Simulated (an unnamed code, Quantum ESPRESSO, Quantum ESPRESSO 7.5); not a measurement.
# Work function of Sr(111), 5 layers, one monolayer of Ni on fcc sites

How much energy does it take to lift an electron out of Sr(111), 5 layers, one monolayer of Ni on fcc sites, and how far do the settings matter?

Program: Quantum ESPRESSO 7.5. Level of theory: plane-wave DFT, PBE, GBRV ultrasoft pseudopotentials (geometry and cross-check by the unnamed code with PAW datasets; geometry under PBE). Results are calculated unless marked as measured.

### Step 1. The starting structure

The cell holds 6 atoms: 5 Sr and 1 Ni. Cell: a = 4.299 Å, b = 4.299 Å, c = 33.041 Å, α = 90.0°, β = 90.0°, γ = 60.0°. It derives from Sr. Vacuum lies along c.

This run has no spin polarisation, although Ni can carry a moment. A spin-polarised state was not tried and may lie lower.

### Step 2. Relaxation with the unnamed code

A relaxation in the unnamed code fixes the structure of this slab for the runs on it.

The input, input.yaml:

```yaml
crystal:
  lattice:
    - [4.2992092296, 0.0, 0.0]
    - [2.1496046148, 3.723224409, 0.0]
    - [0.0, 0.0, 33.0411585467]
  atoms:
    - { symbol: Sr, position: [0.6666666667, 0.6666666667, 0.2512018454] }
    - { symbol: Sr, position: [0.0, 0.0, 0.3574417531] }
    - { symbol: Sr, position: [0.3333333333, 0.3333333333, 0.4636816609] }
    - { symbol: Sr, position: [0.6666666667, 0.6666666667, 0.5699215687] }
    - { symbol: Sr, position: [0.0, 0.0, 0.6761614765] }
    - { symbol: Ni, position: [0.3333333333, 0.3333333333, 0.7368056819] }
kpoints:
  mp_grid: { grid: [6, 6, 1] }
hamiltonian:
  xc: pbe
scf:
  occupations: { method: fermi_dirac, width: 0.1 }
  convergence: { dr2_threshold: 1.0e-08 }
efield:
  axis: 3
  dipole_correction: true
  ramp_position: 0.97
  ramp_width: 0.04
relax:
  f_tol: 0.01
  constraints: [{ sites: [0, 1, 2] }]
output:
  write_potential: true
  write_density: true
  volumetric_format: npy
```

The run is started by

```
$ dft run input.yaml --threads 4 --pin off --max-ram 8192MiB --backend cpu --events-out ev --progress --plain --runs-dir out
```

Numbers of over 12 decimals in the logs are rounded to 6 here.

Output:

```text
Engine: dft, aarch64-unknown-linux-gnu
Pseudopotentials: kind: paw
Pseudopotential: Sr, paw, valence charge 10, recommended cutoff 420 eV (normal), Sr.paw
Pseudopotential: Ni, paw, valence charge 18, recommended cutoff 420 eV (normal), Ni.paw
Functional definition: PBE
  parameter kappa = 0.804
  parameter beta = 0.066725
  exchange = pbe_x(kappa = kappa, mu = beta*pi^2/3)
  correlation = pbe_c(beta = beta)
Crystal: 6 atoms, lattice volume = 528.887 Å³
Basis set: ecut = 420 eV, 10281 PW (Γ), exchange–correlation on 60×60×450 points (8 copies of the dense FFT grid, shifted against one another)
Bands: 41, of which v1, the nominal top of the filled ones, is band 34 counted from 1 (33 counted from 0)
Symmetry: 6 space group operations
Space group: P3m1 (ITA 156), of the structure as read, at distance tolerance 8.1e-5 Å
k-points: 7 of 36 (time reversal used)
Non-local potential: Sr, projectors of the file, l = 0: 3, l = 1: 2, l = 2: 2
Non-local potential: Ni, projectors of the file, l = 0: 3, l = 1: 2, l = 2: 3, l = 3: 1
PAW form: soft (Blöchl's): semilocal exchange-correlation on the pseudo side does not see the compensation charge
PAW one-centre angular grid: Sr, 110 points (default); XC on 64 Gauss nodes
PAW one-centre angular grid: Ni, 590 points (default); XC on 64 Gauss nodes
Initial density: superposition of atomic densities (neutral atoms: chi_scale 0, normalization atom), corrected by the library's trained network
Initial wavefunctions: pseudopotential atomic-orbital guess
Functional: x = pbe(κ = 0.804, μ = 0.219515), c = pbe(β = 0.066725)
SCF iter   1: F=—  HF=-23558.226740 eV  |F-HF|=—  |Δ(HF+E_count)|=         —  Δρ=1.39e-2  dr2=4.96e0  ethr=1.77e-3  p=-0.129 e·Å  D=-4.42e-2 V/Å  ΔV_dip=1.46 eV  dr2_dipole=1.45e-1  V_vac-E_F(+/−)=4.05/2.59 eV  ⟨swp⟩=14.3  Hψ=1757  notcnv=0
efield: sawtooth ramp at fractional position 0.9700 (set: `efield.ramp_position`, or a place that a band, a saddle search or an elastic batch's reference lends), width 0.0400; the density the first Hamiltonian is built on has a dipole p = -0.129 e·Å; the dipole correction subtracts the counter field D = -4.42e-2 V/Å, which shifts the + side's vacuum level by +1.46 eV against the − side's; the planar-averaged density in the ramp window peaks in size at 2.1e-5 e/Å³
preconditioner: auto → LDOS  [metal: Δε(μ)=0.063 eV  Ē_g=1.592 eV  σ=0.100 eV  W_gap=0.16  n_scr=86 (ndim 8)  ℏωp=7.2 eV  f_vac=0.394  D(μ)=9.54/eV (n_scr^D=60)  β→1.0]
SCF iter   2: F=—  HF=-23558.134774 eV  |F-HF|=—  |Δ(HF+E_count)|=   9.20e-2  Δρ=1.60e-2  dr2=2.50e0  ethr=1.77e-3  p=-0.144 e·Å  D=-4.94e-2 V/Å  ΔV_dip=1.63 eV  dr2_dipole=1.14e0  V_vac-E_F(+/−)=4.32/2.69 eV  ⟨swp⟩=2.1  Hψ=358  notcnv=0
SCF iter   3: F=—  HF=-23558.151435 eV  |F-HF|=—  |Δ(HF+E_count)|=   1.67e-2  Δρ=1.85e-3  dr2=5.14e-2  ethr=1.77e-3  p=-0.145 e·Å  D=-4.95e-2 V/Å  ΔV_dip=1.64 eV  dr2_dipole=4.08e-2  V_vac-E_F(+/−)=4.35/2.71 eV  ⟨swp⟩=1.6  Hψ=298  notcnv=0
SCF iter   4: F=—  HF=-23558.157413 eV  |F-HF|=—  |Δ(HF+E_count)|=   5.98e-3  Δρ=4.51e-3  dr2=2.13e-1  ethr=7.56e-5  p=-0.145 e·Å  D=-4.96e-2 V/Å  ΔV_dip=1.64 eV  dr2_dipole=1.24e-1  V_vac-E_F(+/−)=4.35/2.71 eV  ⟨swp⟩=1.6  Hψ=298  notcnv=0
SCF iter   5: F=—  HF=-23558.155148 eV  |F-HF|=—  |Δ(HF+E_count)|=   2.26e-3  Δρ=2.30e-3  dr2=5.83e-2  ethr=7.56e-5  p=-0.147 e·Å  D=-5.03e-2 V/Å  ΔV_dip=1.66 eV  dr2_dipole=2.90e-2  V_vac-E_F(+/−)=4.38/2.71 eV  ⟨swp⟩=1.0  Hψ=295  notcnv=0
SCF iter   6: F=—  HF=-23558.153945 eV  |F-HF|=—  |Δ(HF+E_count)|=   1.20e-3  Δρ=6.68e-4  dr2=2.86e-3  ethr=7.56e-5  p=-0.148 e·Å  D=-5.07e-2 V/Å  ΔV_dip=1.68 eV  dr2_dipole=9.97e-4  V_vac-E_F(+/−)=4.39/2.72 eV  ⟨swp⟩=1.0  Hψ=295  notcnv=0
SCF iter   7: F=—  HF=-23558.154703 eV  |F-HF|=—  |Δ(HF+E_count)|=   7.58e-4  Δρ=4.05e-4  dr2=1.86e-3  ethr=4.21e-6  p=-0.148 e·Å  D=-5.08e-2 V/Å  ΔV_dip=1.68 eV  dr2_dipole=9.73e-4  V_vac-E_F(+/−)=4.40/2.72 eV  ⟨swp⟩=1.1  Hψ=310  notcnv=0
SCF iter   8: F=—  HF=-23558.154866 eV  |F-HF|=—  |Δ(HF+E_count)|=   1.62e-4  Δρ=1.83e-4  dr2=4.24e-4  ethr=2.73e-6  p=-0.149 e·Å  D=-5.09e-2 V/Å  ΔV_dip=1.68 eV  dr2_dipole=2.27e-4  V_vac-E_F(+/−)=4.40/2.72 eV  ⟨swp⟩=1.0  Hψ=287  notcnv=0
SCF iter   9: F=—  HF=-23558.154856 eV  |F-HF|=—  |Δ(HF+E_count)|=   9.86e-6  Δρ=2.86e-5  dr2=1.63e-5  ethr=6.23e-7  p=-0.149 e·Å  D=-5.10e-2 V/Å  ΔV_dip=1.69 eV  dr2_dipole=5.50e-6  V_vac-E_F(+/−)=4.40/2.71 eV  ⟨swp⟩=1.0  Hψ=287  notcnv=0
SCF iter  10: F=—  HF=-23558.154819 eV  |F-HF|=—  |Δ(HF+E_count)|=   3.75e-5  Δρ=3.93e-5  dr2=1.68e-5  ethr=2.40e-8  p=-0.149 e·Å  D=-5.10e-2 V/Å  ΔV_dip=1.69 eV  dr2_dipole=5.54e-6  V_vac-E_F(+/−)=4.40/2.71 eV  ⟨swp⟩=2.0  Hψ=339  notcnv=0
SCF iter  11: F=—  HF=-23558.154812 eV  |F-HF|=—  |Δ(HF+E_count)|=   6.44e-6  Δρ=4.04e-6  dr2=4.65e-7  ethr=2.40e-8  p=-0.149 e·Å  D=-5.10e-2 V/Å  ΔV_dip=1.69 eV  dr2_dipole=2.50e-7  V_vac-E_F(+/−)=4.40/2.71 eV  ⟨swp⟩=1.0  Hψ=287  notcnv=0
SCF iter  12: F=—  HF=-23558.154226 eV  |F-HF|=—  |Δ(HF+E_count)|=   5.87e-4  Δρ=1.31e-6  dr2=1.04e-8  ethr=6.84e-10  p=-0.149 e·Å  D=-5.10e-2 V/Å  ΔV_dip=1.69 eV  dr2_dipole=1.50e-10  V_vac-E_F(+/−)=4.40/2.71 eV  ⟨swp⟩=2.0  Hψ=333  notcnv=0
SCF iter  13: F=-23558.154226 eV  HF=-23558.154226 eV  |F-HF|=2.24e-9  |Δ(HF+E_count)|=  2.87e-10  Δρ=3.88e-7  dr2=2.60e-9  ethr=1.47e-11  p=-0.149 e·Å  D=-5.10e-2 V/Å  ΔV_dip=1.69 eV  dr2_dipole=1.06e-10  V_vac-E_F(+/−)=4.40/2.71 eV  ⟨swp⟩=11.6  Hψ=2304  notcnv=0
SCF 1 converged in 13 iterations: F = -23558.154226 eV  dr2 = 2.60e-9
  greatest PAW one-centre occupation: 1.002 electrons in one spin orbital (limit 2), on the Ni atom at site 5 (counted from 0), in its partial waves of l = 1
relax step   1: F+E_penalty+E_count = -23558.15422563 eV  Δ(F+E_penalty+E_count) = +0.000e0 eV  max|allowed force component| = 9.049e-1 eV/Å  Δτ_max = 0.0000 Å  (13 SCF iters, accepted)
Initial density: handed on by an earlier stage of this run
Initial wavefunctions: those handed on with the density
SCF iter   1: F=—  HF=-23558.381604 eV  |F-HF|=—  |Δ(HF+E_count)|=         —  Δρ=1.33e-2  dr2=2.56e0  ethr=3.10e-3  p=-0.149 e·Å  D=-5.10e-2 V/Å  ΔV_dip=1.69 eV  dr2_dipole=1.00e0  V_vac-E_F(+/−)=4.43/2.75 eV  ⟨swp⟩=4.7  Hψ=697  notcnv=0
[...]
SCF 3 converged in 15 iterations: F = -23558.410248 eV  dr2 = 3.07e-9
relax step   3: F+E_penalty+E_count = -23558.41024819 eV  Δ(F+E_penalty+E_count) = -9.990e-2 eV  max|allowed force component| = 2.889e-2 eV/Å  Δτ_max = 0.1948 Å  (15 SCF iters, accepted)
[...]
relax step   4: F+E_penalty+E_count = -23558.41120374 eV  Δ(F+E_penalty+E_count) = -9.556e-4 eV  max|allowed force component| = 8.557e-3 eV/Å  Δτ_max = 0.0531 Å  (10 SCF iters, accepted)
iter 1 solved again at ethr=9.13e-4 eV; its pass at ethr=3.10e-3 eV (dr2=6.21e-1 eV) is discarded
SCF iter   1: F=—  HF=-23558.437990 eV  |F-HF|=—  |Δ(HF+E_count)|=         —  Δρ=6.86e-3  dr2=6.40e-1  ethr=9.13e-4  p=-0.144 e·Å  D=-4.94e-2 V/Å  ΔV_dip=1.63 eV  dr2_dipole=1.90e-1  V_vac-E_F(+/−)=4.34/2.70 eV  ⟨swp⟩=1.1  Hψ=939  notcnv=0
efield: sawtooth ramp at fractional position 0.9700 (set: `efield.ramp_position`, or a place that a band, a saddle search or an elastic batch's reference lends), width 0.0400; the density the first Hamiltonian is built on has a dipole p = -0.144 e·Å; the dipole correction subtracts the counter field D = -4.94e-2 V/Å, which shifts the + side's vacuum level by +1.63 eV against the − side's; the planar-averaged density in the ramp window peaks in size at 2.7e-6 e/Å³
preconditioner: auto → LDOS  [metal: Δε(μ)=0.039 eV  Ē_g=1.567 eV  σ=0.100 eV  W_gap=0.10  n_scr=86 (ndim 8)  ℏωp=7.2 eV  f_vac=0.406  D(μ)=10.31/eV (n_scr^D=72)  β→1.0]
SCF iter   2: F=—  HF=-23558.424800 eV  |F-HF|=—  |Δ(HF+E_count)|=   1.32e-2  Δρ=3.92e-3  dr2=2.05e-1  ethr=9.13e-4  p=-0.129 e·Å  D=-4.42e-2 V/Å  ΔV_dip=1.46 eV  dr2_dipole=1.31e-2  V_vac-E_F(+/−)=4.17/2.71 eV  ⟨swp⟩=2.9  Hψ=384  notcnv=0
SCF iter   3: F=—  HF=-23558.408883 eV  |F-HF|=—  |Δ(HF+E_count)|=   1.59e-2  Δρ=1.40e-3  dr2=1.40e-2  ethr=3.01e-4  p=-0.140 e·Å  D=-4.80e-2 V/Å  ΔV_dip=1.59 eV  dr2_dipole=3.52e-3  V_vac-E_F(+/−)=4.30/2.71 eV  ⟨swp⟩=2.3  Hψ=368  notcnv=0
SCF iter   4: F=—  HF=-23558.411864 eV  |F-HF|=—  |Δ(HF+E_count)|=   2.98e-3  Δρ=1.81e-3  dr2=1.78e-2  ethr=2.06e-5  p=-0.144 e·Å  D=-4.93e-2 V/Å  ΔV_dip=1.63 eV  dr2_dipole=3.74e-3  V_vac-E_F(+/−)=4.35/2.72 eV  ⟨swp⟩=2.0  Hψ=341  notcnv=0
SCF iter   5: F=—  HF=-23558.412122 eV  |F-HF|=—  |Δ(HF+E_count)|=   2.58e-4  Δρ=2.13e-4  dr2=2.89e-4  ethr=2.06e-5  p=-0.143 e·Å  D=-4.90e-2 V/Å  ΔV_dip=1.62 eV  dr2_dipole=1.07e-4  V_vac-E_F(+/−)=4.33/2.71 eV  ⟨swp⟩=2.0  Hψ=301  notcnv=0
SCF iter   6: F=—  HF=-23558.412350 eV  |F-HF|=—  |Δ(HF+E_count)|=   2.28e-4  Δρ=8.22e-5  dr2=6.40e-5  ethr=4.26e-7  p=-0.144 e·Å  D=-4.91e-2 V/Å  ΔV_dip=1.62 eV  dr2_dipole=3.19e-5  V_vac-E_F(+/−)=4.34/2.71 eV  ⟨swp⟩=2.0  Hψ=336  notcnv=0
SCF iter   7: F=—  HF=-23558.412347 eV  |F-HF|=—  |Δ(HF+E_count)|=   3.37e-6  Δρ=4.02e-5  dr2=1.52e-5  ethr=9.42e-8  p=-0.144 e·Å  D=-4.91e-2 V/Å  ΔV_dip=1.62 eV  dr2_dipole=4.93e-6  V_vac-E_F(+/−)=4.34/2.71 eV  ⟨swp⟩=1.4  Hψ=290  notcnv=0
SCF iter   8: F=—  HF=-23558.412361 eV  |F-HF|=—  |Δ(HF+E_count)|=   1.41e-5  Δρ=5.04e-5  dr2=3.12e-5  ethr=2.23e-8  p=-0.144 e·Å  D=-4.92e-2 V/Å  ΔV_dip=1.63 eV  dr2_dipole=1.42e-5  V_vac-E_F(+/−)=4.34/2.71 eV  ⟨swp⟩=1.3  Hψ=289  notcnv=0
SCF iter   9: F=—  HF=-23558.412364 eV  |F-HF|=—  |Δ(HF+E_count)|=   3.12e-6  Δρ=2.17e-5  dr2=5.18e-6  ethr=2.23e-8  p=-0.144 e·Å  D=-4.92e-2 V/Å  ΔV_dip=1.63 eV  dr2_dipole=2.36e-6  V_vac-E_F(+/−)=4.34/2.71 eV  ⟨swp⟩=1.0  Hψ=287  notcnv=0
SCF iter  10: F=—  HF=-23558.411744 eV  |F-HF|=—  |Δ(HF+E_count)|=   6.20e-4  Δρ=1.32e-6  dr2=1.11e-8  ethr=1.47e-11  p=-0.144 e·Å  D=-4.92e-2 V/Å  ΔV_dip=1.63 eV  dr2_dipole=8.49e-10  V_vac-E_F(+/−)=4.34/2.71 eV  ⟨swp⟩=11.4  Hψ=2497  notcnv=0
SCF iter  11: F=—  HF=-23558.411744 eV  |F-HF|=—  |Δ(HF+E_count)|=   2.07e-8  Δρ=9.19e-7  dr2=1.98e-8  ethr=1.47e-11  p=-0.144 e·Å  D=-4.92e-2 V/Å  ΔV_dip=1.63 eV  dr2_dipole=1.09e-8  V_vac-E_F(+/−)=4.34/2.71 eV  ⟨swp⟩=9.7  Hψ=1945  notcnv=0  recentre
SCF iter  12: F=-23558.411744 eV  HF=-23558.411744 eV  |F-HF|=1.78e-9  |Δ(HF+E_count)|=   2.03e-9  Δρ=3.95e-7  dr2=1.07e-9  ethr=1.47e-11  p=-0.144 e·Å  D=-4.92e-2 V/Å  ΔV_dip=1.63 eV  dr2_dipole=1.28e-12  V_vac-E_F(+/−)=4.34/2.71 eV  ⟨swp⟩=8.7  Hψ=1879  notcnv=0
SCF 5 converged in 12 iterations: F = -23558.411744 eV  dr2 = 1.07e-9
relax step   5: F+E_penalty+E_count = -23558.41174386 eV  Δ(F+E_penalty+E_count) = -5.401e-4 eV  max|allowed force component| = 4.169e-3 eV/Å  Δτ_max = 0.0740 Å  (12 SCF iters, accepted)
NSCF: frozen V_eff on 7 k-points
the band table was solved once a step of the walk had ended and its energy, with any forces and stress, was formed, with the checks that follow a solve (1423 applications of the Hamiltonian). They found nothing against the state; the energy, forces and stress were not computed again (output.eigenvalues in the input reference)
WARN: The output density's exchange-correlation potential varies sharply where the density is thin. Do not read a vacuum level from v_tot or v_xc, or from such a field of the output density. On a cell that repeats whose density bears no net charge and no dipole along the vacuum's axis use v_es (v_loc + v_h of the components); under efield.dipole_correction with no amplitude use v_es + v_field, which holds any externa [...]
SCF converged after 12 iterations
Free energy (F): -23558.411744 eV
Harris-Foulkes:  -23558.411744 eV  (|F-HF|=1.78e-9)
Internal energy: -23558.086773 eV  (E = F + TS)
E sigma→0 (E₀):  -23558.249259 eV
Entropy (-TS):   -0.324970 eV (-54.162 meV/atom)
Fermi energy:    1.334885 eV
Dipole field:    D = -0.049194 V/Å  (p = -0.143785 e·Å, saw-weighted, corrected)
Work function:   Φ+ = 4.3384 eV   Φ− = 2.7130 eV
Levels:          The Fermi level and band energies are counted from a zero that moves with the ramp; work functions are not
--- Per-component energies (eV) ---
  E_band       = -1418.286832
  E_kinetic    = 1493.824667
  E_local      = -34924.771083  (includes V_loc(G=0)·N_el)
  E_nonlocal   = 1661.273452
  E_hartree    = 15998.507364
  E_xc         = -937.880170
  E_vxc        = -901.296053  (∫ρ·V_xc dr)
  E_paw        = -15114.185620  (= ΣΔE_a)
  E_vpaw       = -749.119923  (= ΣTr[D̂ρ^β])
  E_aug_tail   = 0.000508  (compensation charges beyond the density's cutoff)
  E_efield     = 0.003537  (sawtooth field / dipole correction)
  E_vefield    = 4.788543  (∫n·V_field dr)
  E_ewald      = 8265.140572
  E_smearing   = -0.324970  (= −TS)
  E_closure    = 0.000000  (closes the sum)
  Σ components = -23558.411744   (vs F -23558.411744, Δ=0.00e0)
--- Forces (eV/Å), atoms counted from 1 ---
  atom   1  Sr     0.00000000     0.00000000     0.06824110
  atom   2  Sr    -0.00000000     0.00000000    -0.04322829
  atom   3  Sr     0.00000000     0.00000000    -0.02328960
  atom   4  Sr     0.00000000    -0.00000000    -0.00005950
  atom   5  Sr     0.00000000    -0.00000000    -0.00416924
  atom   6  Ni    -0.00000000     0.00000000     0.00253304
  max |Σ_I F_I| component: 2.75e-5 eV/Å
--- Band table (eV; the first three rows and the last of 7) ---
  k-point 0: bands = [... 30 lower, 0.8545, 0.8545, 0.8810, 0.8810, 1.3281, 1.6022, 2.0721, 2.5851, ... 3 higher]
  k-point 1: bands = [... 30 lower, 0.7956, 0.8716, 0.9319, 0.9382, 1.3793, 1.7264, 2.1654, 2.6015, ... 3 higher]
  k-point 2: bands = [... 30 lower, 0.9326, 0.9752, 1.0075, 1.0234, 1.4571, 1.8495, 1.9235, 2.0732, ... 3 higher]
  k-point 6: bands = [... 30 lower, 1.1920, 1.2034, 1.2626, 1.3854, 1.4023, 1.5202, 1.7796, 1.8520, ... 3 higher]
--- Relaxed structure (5 steps of the walk, 5 accepted, 0 SCFs on fresh bases) ---
  F+E_penalty+E_count = -23558.41174386 eV   max|allowed force component| = 4.169e-3 eV/Å
  atoms:
    - { symbol: Sr, position: [0.666667, 0.666667, 0.2512018454] }
    - { symbol: Sr, position: [0.0, 0.0, 0.357442] }
    - { symbol: Sr, position: [0.333333, 0.333333, 0.4636816609] }
    - { symbol: Sr, position: [0.666667, 0.666667, 0.569140] }
    - { symbol: Sr, position: [0, 0, 0.681791] }
    - { symbol: Ni, position: [0.333333, 0.333333, 0.723840] }
```

The job ended after 26 s (4 threads of Arm Neoverse V1, shared host; peak memory 0.85 GiB; 99 s of CPU time).

Relaxation path:

```tsv
step	energy less that of the first step (eV)	largest force component (eV/Å)
1	0.0000	0.9049
2	-0.1561	0.5809
3	-0.2560	0.0289
4	-0.2570	0.0086
5	-0.2575	0.0042
```

The atoms that moved most (Å):

```tsv
atom	dx	dy	dz	length
Ni6	0.000	0.000	-0.428	0.428
Sr5	0.000	0.000	0.186	0.186
Sr4	0.000	0.000	-0.026	0.026
```

Final coordinates:

```xyz
6
Lattice="4.2992 0.0000 0.0000 2.1496 3.7232 0.0000 0.0000 0.0000 33.0412" Properties=species:S:1:pos:R:3
Sr    4.2992    2.4821    8.3000
Sr    0.0000    0.0000   11.8103
Sr    2.1496    1.2411   15.3206
Sr    4.2992    2.4821   18.8050
Sr    0.0000    0.0000   22.5272
Ni    2.1496    1.2411   23.9165
```

The relaxation lowers the energy by 43 meV an atom. Held were the atoms numbered 1, 2 and 3; the forces quoted are those on the free ones.

Read from the output:

```
free energy                     : -23558.4117 eV
energy at zero smearing         : -23558.2493 eV
smearing term TS                : 0.3250 eV
Fermi energy                    : 1.335 eV
symmetry operations             : 6
work function of the upper face : 4.338 eV
work function of the lower face : 2.713 eV
dipole along the normal         : -0.1438 e·Å
```

(Continued in part 2 of 9.)

[Logs are printed without paths, hosts, clocks, repeated set-up lines and the standing remarks that a program may print on its own settings, such as how far it seeks lower states.]

[Hosts, paths, dates, database ids (printed as entryN), source tags and the programs' standing remarks are cut or masked in the printed files.]

[Maps of the electrostatic potential energy from the unnamed code leave out the sawtooth potential of an applied field or a dipole correction, so their vacuum need not be flat; planar profiles and work functions include it.]
